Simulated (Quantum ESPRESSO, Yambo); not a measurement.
# BiTeBr (1T monolayer (Janus)): G0W0 with Yambo, start to end, part 3 of 3

How does a plane-wave GW calculation on BiTeBr (1T monolayer (Janus)) run from the first input to the gap?

Quantum ESPRESSO 7.5 and Yambo 5.3.0; PBE and many-body steps on it, plane waves. Known limits of the many-body steps: not at the basis limit.

So far. Step 3 (Bands along the symmetry lines): The gap is 0.811 eV, −0.025 eV from the run before at this level. Step 4 (Empty states on the mesh, 6×6×1 mesh, 212 bands): On this mesh the gap is 0.863 eV.

## Step 6: Screening and self-energy, 6×6×1 mesh, 212 bands, screening to 74.8 eV

G0W0 replaces the xc potential by the self-energy, built once from these orbitals. Only a window of levels is corrected, while the sums run over the empty bands that the input names.

This step: G0W0 on PBE with spin-orbit coupling, plane waves, norm-conserving pseudopotentials.

gw1.in

```
HF_and_locXC
gw0
dyson
ppa
em1d
rim_cut
rim_w
RandQpts= 3000000
RandGvec= 100 RL
CUTGeo= "slab z"
RandGvecW= 9 RL
EXXRLvcs= 88 Ry
VXCRLvcs= 352 Ry
Chimod= "HARTREE"
% BndsRnXp
 1 | 212 |
%
NGsBlkXp= 5.5 Ry
% LongDrXp
 1 | 1 | 0 |
%
% GbndRnge
 1 | 212 |
%
DysSolver= "n"
ExtendOut
PPAPntXp= 27.21138 eV
% QPkrange
 1 | 1 | 61 | 68 |
%
```

Launch:

```console
> OMP_NUM_THREADS=4 mpirun -n 4 yambo -F gw1.in -J gw1 -C gw1 > gw1.log
```

The log of the run:

```text
 Yambo, version 5.3.0

 [02] CORE Variables Setup
 =========================

  [... cell, symmetries and grids as in the set-up ...]

  [02.05] Energies & Occupations
  ==============================

  [X] === General ===
  [X] Electronic Temperature                        :  0.000000  0.000000 [eV K]
  [X] Bosonic    Temperature                        :  0.000000  0.000000 [eV K]
  [X] Finite Temperature mode                       : no
  [X] El. density                                   :  0.24417E+24 [cm-3]
  [X] Fermi Level                                   : -0.547049 [eV]

  [X] === Gaps and Widths ===
  [X] Conduction Band Min                           :  0.862973 [eV]
  [X] Valence Band Max                              :  0.000000 [eV]
  [X] Filled Bands                                  :   64
  [X] Empty Bands                                   :   65  212
  [X] Direct Gap                                    :  0.862973 [eV]
  [X] Direct Gap localized at k                     :  1
  [X] Indirect Gap                                  :  0.862973 [eV]
  [X] Indirect Gap between kpts                     :  1  1
  [X] Last valence band width                       :  0.612920 [eV]
  [X] 1st conduction band width                     :  1.409987 [eV]

 [03] Transferred momenta grid and indexing
 ==========================================

 IBZ Q-points                                      :   7
 BZ  Q-points                                      :   36

 K/Q-points units:
 rlu = crystal or reduced units; cc = cartesian coordinates; iku = interal k-units

 Q [1]          [rlu]:  0.000000  0.000000  0.000000
 Q [2]          [rlu]: -0.43438E-17  0.16667       0.0000
 Q [3]          [rlu]: -0.86877E-17  0.33333       0.0000
 Q [4]          [rlu]:  0.13032E-16 -0.50000       0.0000
 Q [5]          [rlu]:  0.166667  0.166667  0.000000
 Q [6]          [rlu]:  0.166667  0.333333  0.000000
 Q [7]          [rlu]:  0.333333  0.333333  0.000000

 [04] Coloumb potential Random Integration (RIM)
 ===============================================

 Performing RIM of v_slab

  [04.01] RIM initialization
  ==========================

  * Diagonal components only detected *

  8 x (sBL volume)        :  0.031164 [a.u.]
  sBZ random points       :  3000000
  Points outside the sBZ  :  24000829
  RL volume               :  0.140237 [a.u.]
  Integrated volume       :  0.140232 [a.u.]

  [04.02] RIM integrals
  =====================

  Gamma point sphere radius             :  0.034545 [a.u.]
  Points outside the sphere             :  2398884
  [Int_sBZ(q=0) 1/q^2]*(Vol_sBZ)^(-1/3) =:  7.450187
                                 should be <:  7.795600

  Summary of Coulomb integrals for non-metallic bands |Q|[au] RIM/Bare

  Q [1] 0.100000E-4 0.955691 * Q [2] 0.147124 0.980417
  Q [5] 0.254826 1.019411 * Q [3] 0.294248 1.020134
  Q [6] 0.389254 1.016611 * Q [4] 0.441372 1.014170
  Q [7] 0.509653 1.011101
  Non-periodic chartesian directions : none
  Optical renormalization            :  30.23562 [au]
  Polarizability dimension           : length

 [05] Coloumb potential CutOffslab
 =================================

 Cut directionsZ
 Slab Cutoff:Z
 Symmetry test passed : yes

 [06] Dipoles
 ============

  [06.01] Setup: observables and procedures
  =========================================

  [WARNING] [x,Vnl] slows the Dipoles computation. To neglect it rename the ns.kb_pp file

 [07] Dynamic Dielectric Matrix (PPA)
 ====================================

 [WR./gw1//ndb.pp]---------------------------------------------------------------
  Brillouin Zone Q/K grids (IBZ/BZ)                :    7   36    7   36
  RL vectors                                       :  28517 [WF]
  Coulomb cutoff potential                         : slab z
  Electronic Temperature                           :  0.000000 [K]
  Bosonic    Temperature                           :  0.000000 [K]
  PPA    diel. fun.  energies                      : Perdew, Burke & Ernzerhof(X)+Perdew, Burke & Ernzerhof(C)
  wavefunctions                                    : Perdew, Burke & Ernzerhof(X)+Perdew, Burke & Ernzerhof(C)
  Global Gauge                                     : length
  X matrix size                                    :   461
  X band range                                     :    1  212
  X e/h energy range                               : -1.000000 -1.000000 [eV]
  X Time ordering                                  : R
  X Hxc Kernel                                     : HARTREE
  X Drude frequency                                :  0.000000  0.000000
  X poles                                          :  100.0000 [o/o]
  RL vectors in the sum                            :  28517
  [r,Vnl] included                                 : yes
  Field direction                                  :  0.707107E-5  0.707107E-5   0.00000
  BZ energy Double Grid                            : no
  BZ energy DbGd points                            : 0
  BZ Q point size factor                           : -1.000000
  X Optical Averaged directions                    : none

 [08] Local Exchange-Correlation + Non-Local Fock
 ================================================

 [VXC] Plane waves :  197395
 [EXS] Plane waves :  24691

 QP @ state[ 1 ] K range:  1  1
 QP @ state[ 1 ] b range:   61   68

 [xc] Functional : Perdew, Burke & Ernzerhof(X)+Perdew, Burke & Ernzerhof(C)
 [xc] LIBXC used to calculate xc functional
  PP Number of Atomic Species                      :  3
  NLCC RL compoments                               :  197395
  PP Number of Atomic Species                      :  3
  NLCC RL compoments                               :  197395

 [xc] E_xc :  -49.84087 [Ha]
      E_xc :  -99.68175 [Ry]

  Local XC kind (lXC) : Perdew, Burke & Ernzerhof(X)+Perdew, Burke & Ernzerhof(C)
  Non-Local XC kind (nlXC) : Hartree-Fock

  Corrections @ K [1] :  [eV]
 <61|nlXC|61> = -13.44540  0.60283E-17 <61|lXC|61> = -12.00391  0.94408E-16
 <62|nlXC|62> = -13.44539 -0.59108E-17 <62|lXC|62> = -12.00391 -0.23602E-16
 <63|nlXC|63> = -14.08002 -0.36754E-17 <63|lXC|63> = -12.72877  0.70760E-17
 <64|nlXC|64> = -14.08002 -0.25224E-17 <64|lXC|64> = -12.72878 -0.68225E-17
 <65|nlXC|65> = -10.32745  0.17709E-17 <65|lXC|65> = -12.45247  0.94408E-16
 <66|nlXC|66> = -10.32744  0.22098E-17 <66|lXC|66> = -12.45247 -0.94408E-16
 <67|nlXC|67> = -7.943895  0.27821E-19 <67|lXC|67> = -11.32793  0.18882E-15
 <68|nlXC|68> = -7.943903 -0.50146E-19 <68|lXC|68> = -11.32793  0.70806E-16

 [09] Dyson equation: Newton solver
 ==================================

  [09.01] RIM-W interpolation
  ===========================

  [WARNING] RIM-W works only for 2D semiconductors with slab cutoff
  Found compatible q grid: 2D
  q_min[ 1 ]:  0.16667      0.18432E-11   0.0000     [rlu]
   0.166667  0.083333  0.000000 [iku]
  q_min[ 2 ]:  0.43438E-17  0.16667       0.0000     [rlu]
  -0.88498E-11  0.16667       0.0000     [iku]
  G-vectors :   9
  G-vectors loaded:   61
  Number of interpolated frequencies:  2

  Evaluating coefficients q = 0
  Evaluating coefficients q = 0

  [09.02] RIM-W integrals
  =======================

  8 x (sBL volume)        :  0.031164 [a.u.]
  sBZ random points       :  3000000
  Points outside the sBZ  :  24000829
  RL volume               :  0.140237 [a.u.]
  Integrated volume       :  0.140232 [a.u.]

  [09.03] RIM integrals
  =====================

  Comparison between head Wc = W - v averages: < Wc > [au] RIM-W/RIM

   < -Wc [Q = 1] > 0.332729E-1 0.559313E-4 * < -Wc [Q = 2] > 0.005307 0.005165
   < -Wc [Q = 3] > 0.001022 0.001003 * < -Wc [Q = 4] > 0.352142E-3 0.348748E-3
   < -Wc [Q = 5] > 0.001477 0.001446 * < -Wc [Q = 6] > 0.492471E-3 0.486897E-3
   < -Wc [Q = 7] > 0.233085E-3 0.231079E-3

  Comparison between head Wc = W - v averages: < Wc > [au] RIM-W/RIM

   < -Wc [G = 1,G`=0] > 0.332729E-1 0.559313E-4 * < -Wc [G = 2,G`=0] >-0.001540 0.000000
   < -Wc [G = 3,G`=0] >-0.001540 0.000000 * < -Wc [G = 4,G`=0] >-0.228857E-4  0.00000
   < -Wc [G = 5,G`=0] >-0.229123E-4  0.00000 * < -Wc [G = 6,G`=0] > 0.125181E-3  0.00000
   < -Wc [G = 7,G`=0] > 0.125210E-3  0.00000 * < -Wc [G = 8,G`=0] >-0.147499E-4  0.00000
   < -Wc [G = 9,G`=0] >-0.147508E-4  0.00000

 [10] G0W0 (W PPA)
 =================

 [  GW  ] Bands range     :    1  212
 [GW/PPA] G damping       :  0.100000 [eV]

 QP @ state[ 1 ] K range:  1  1
 QP @ state[ 1 ] b range:   61   68

  Sc/G bands                                       :    1  212
  Sc/G damping                                     :  0.100000 ev
  Sc bands terminator                              : no
  Sx RL components                                 :  24691

  QP @ state[ 1 ] K range                          :  1  1
  QP @ state[ 1 ] b range                          :   61   68
  GF energies kind                                 : Perdew, Burke & Ernzerhof(X)+Perdew, Burke & Ernzerhof(C)
  GF WF`s kind                                     : Perdew, Burke & Ernzerhof(X)+Perdew, Burke & Ernzerhof(C)
  Xs energies kind                                 : Perdew, Burke & Ernzerhof(X)+Perdew, Burke & Ernzerhof(C)
  Xs WF`s kind                                     : Perdew, Burke & Ernzerhof(X)+Perdew, Burke & Ernzerhof(C)

 [14] Game Over & Game summary
```

Numbers from this step:

```
G0W0 gap on the points computed              : 1.665 eV
starting gap on the mesh                     : 0.8630 eV
k of the valence top                         : 0, 0, 0
k of the conduction bottom                   : 0, 0, 0
least direct G0W0 gap on the computed points : 1.665 eV
Z at the valence top                         : 0.7377
Z at the conduction bottom                   : 0.7444
```

The gap on the mesh goes from 0.86 eV to 1.66 eV, a correction of +0.80 eV. The start differs from the 0.84 eV found before because the two sample other k points.

Limits: finite bands, cutoff and mesh. v1 is the top filled band, c1 the lowest empty one. Levels before and after the correction, in eV, zero at the valence-band top of each column:

|  | conduction bottom | valence top |
| --- | --- | --- |
| Kohn-Sham | 0.86 | 0.00 |
| G0W0 | 1.66 | 0.00 |

|  | level | energy (eV) |
| --- | --- | --- |
| Kohn-Sham | Γ v4-v3 | -0.190 |
| Kohn-Sham | Γ v2-v1 | 0.000 |
| Kohn-Sham | Γ c1-c2 | 0.863 |
| Kohn-Sham | Γ c3-c4 | 2.421 |
| G0W0 | Γ v4-v3 | -0.268 |
| G0W0 | Γ v2-v1 | 0.000 |
| G0W0 | Γ c1-c2 | 1.665 |
| G0W0 | Γ c3-c4 | 3.252 |

## Step 7: Where the time went

Times are wall times on the hardware named with each run, good to a factor of about two.

| step | time | memory (GiB) |
| --- | --- | --- |
| ground state | 1.8 min | 5.6 |
| bands along the symmetry lines | 56 s | 7.6 |
| empty states on the mesh | 1.8 min | 4.8 |

## Step 8: What came out

- PBE gap: 0.81 eV, indirect
- G0W0 gap on the mesh: 1.66 eV
- G0W0 gap over the zone (rigid shift): 1.61 eV
- GW settings: 6×6×1 mesh, 212 bands, screening to 74.8 eV, Godby-Needs plasmon pole
- known limits: not at the basis limit

What this shows: G0W0 moves the gap on the mesh from 0.86 eV to 1.66 eV (+0.80 eV), with Z of 0.74 and 0.74 at the edges. The mesh misses the band edges by 0.05 eV in all; a rigid shift gives 1.61 eV for the zone. Only 1 of the mesh's irreducible points was corrected, so a valley elsewhere could overtake. The dearest step here is «screening and self-energy». Bands and cutoff are finite, so the gap is not at the basis limit. The miss can reach some tenths of an eV and take either sign; the mesh is an error of its own. In the G0W0 run levels were corrected at 1 k point alone, so a gap called «on the mesh» is the least over those, and an edge elsewhere would be missed. A denser mesh or path gives a starting gap of 0.81 eV: the GW mesh misses a band edge, so its gaps are not the fundamental one.

[Paths, hosts, dates, memory and timing lines, banners, echoed tables and standing remarks are left out of the program output.]

[Logs are printed without paths, hosts, clocks, repeated set-up lines and the standing remarks that a program may print on its own settings, such as how far it seeks lower states.]

[Runs of the session that timed out or met a known fault of the program may be left out.]

[Hosts, paths, dates, database ids (printed as entryN), source tags and the programs' standing remarks are cut or masked in the printed files.]
